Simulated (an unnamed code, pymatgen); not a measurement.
# Indexing a powder pattern

The list is the powder pattern of one crystalline phase, taken with Fe Kα (mean) X-rays, λ = 1.93735 Å. Its formula is MgGaB4. Its calculated density is 4.11 g/cm³.

The pattern is calculated, not measured: kinematic powder X-ray diffraction, neutral independent atoms without anomalous dispersion, Lorentz-polarisation factor of an unpolarised beam without monochromator (pymatgen; no thermal factor). Listed are lines of intensity 2 or more between 10° and 150°, the first 20.

| 2θ (°) | d (Å) | I |
| --- | --- | --- |
| 16.306 | 6.8306 | 64.3 |
| 32.954 | 3.4153 | 21.1 |
| 42.827 | 2.6532 | 54.6 |
| 46.117 | 2.4732 | 28.7 |
| 50.357 | 2.2769 | 3.3 |
| 55.073 | 2.0953 | 100.0 |
| 68.197 | 1.7279 | 10.2 |
| 69.118 | 1.7077 | 10.5 |
| 78.449 | 1.5318 | 22.3 |
| 80.792 | 1.4947 | 6.4 |
| 84.845 | 1.4359 | 17.4 |
| 87.744 | 1.3977 | 11.6 |
| 93.804 | 1.3266 | 7.2 |
| 96.117 | 1.3023 | 4.4 |
| 99.309 | 1.2710 | 3.8 |
| 103.134 | 1.2366 | 22.8 |
| 105.792 | 1.2146 | 3.8 |
| 115.362 | 1.1462 | 4.7 |
| 116.315 | 1.1403 | 29.3 |
| 135.226 | 1.0476 | 16.6 |

**Task.** Index the lines, give the cell and say what the absences tell of the space group.

A cell with hexagonal axes accounts for every line: 1/d² = 4(h² + hk + k²)/(3a²) + l²/c². Least squares over the listed lines gives 4/(3a²) = 0.142053 and 1/c² = 0.021433 Å⁻².

```
 2θ (°)  1/d² obs  hkl  1/d² calc
 16.306   0.02143  001    0.02143
 32.954   0.08573  002    0.08573
 42.827   0.14206  100    0.14205
 46.117   0.16349  101    0.16349
 50.357   0.19289  003    0.19290
 55.073   0.22778  102    0.22778
 68.197   0.33495  103    0.33495
 69.118   0.34293  004    0.34293
 78.449   0.42616  110    0.42616
 80.792   0.44759  111    0.44759
 84.845   0.48498  104    0.48498
 87.744   0.51189  112    0.51189
 93.804   0.56821  200    0.56821
 96.117   0.58964  201    0.58964
 99.309   0.61906  113    0.61905
103.134   0.65394  202    0.65394
105.792   0.67788  105    0.67787
115.362   0.76110  203    0.76111
116.315   0.76908  114    0.76908
135.226   0.91113  204    0.91114
```

Cell: a = 3.0637 Å, c = 6.8306 Å; volume 55.5 Å³.

In the true structure no condition holds for general hkl: the lattice is primitive. The space group sets no further condition on zones or rows. Absences alone leave P3, P-3, P312, P321, P3m1, P31m, P-31m, P-3m1, P6, P-6, P6/m, P622, P6mm, P-6m2, P-62m and P6/mmm; intensities must choose among them.

Z = ρV/(1.6605 M) = 4.11 × 55.5/(1.6605 × 137.27) = 1.00, so Z = 1.

The structure behind the pattern is MgGaB₄ in P6/mmm (no. 191):

```
site  atom    x    y       z
  1a    Ga    0    0       0
  1b    Mg    0    0     1/2
  4h     B  2/3  1/3  0.7564
```

The structure is made up (other elements in a known structure type) and was relaxed with DFT (PBEsol) in that symmetry; it need not be stable.

Wall times of the underlying runs (MgGaB4), all on 4 threads of Arm Neoverse V1, shared host:

| program | run | level | atoms | k-mesh | cutoff | wall time |
| --- | --- | --- | --- | --- | --- | --- |
| pymatgen | X-ray powder pattern | – | – | – | – | 1.5 s |
| unnamed code | cell relaxation | PBEsol | 6 | 10×10×4 | 420 eV | 7.8 s |

[Logs are printed without paths, hosts, clocks, repeated set-up lines and the standing remarks that a program may print on its own settings, such as how far it seeks lower states.]

[A formula made up here can match a known compound.]
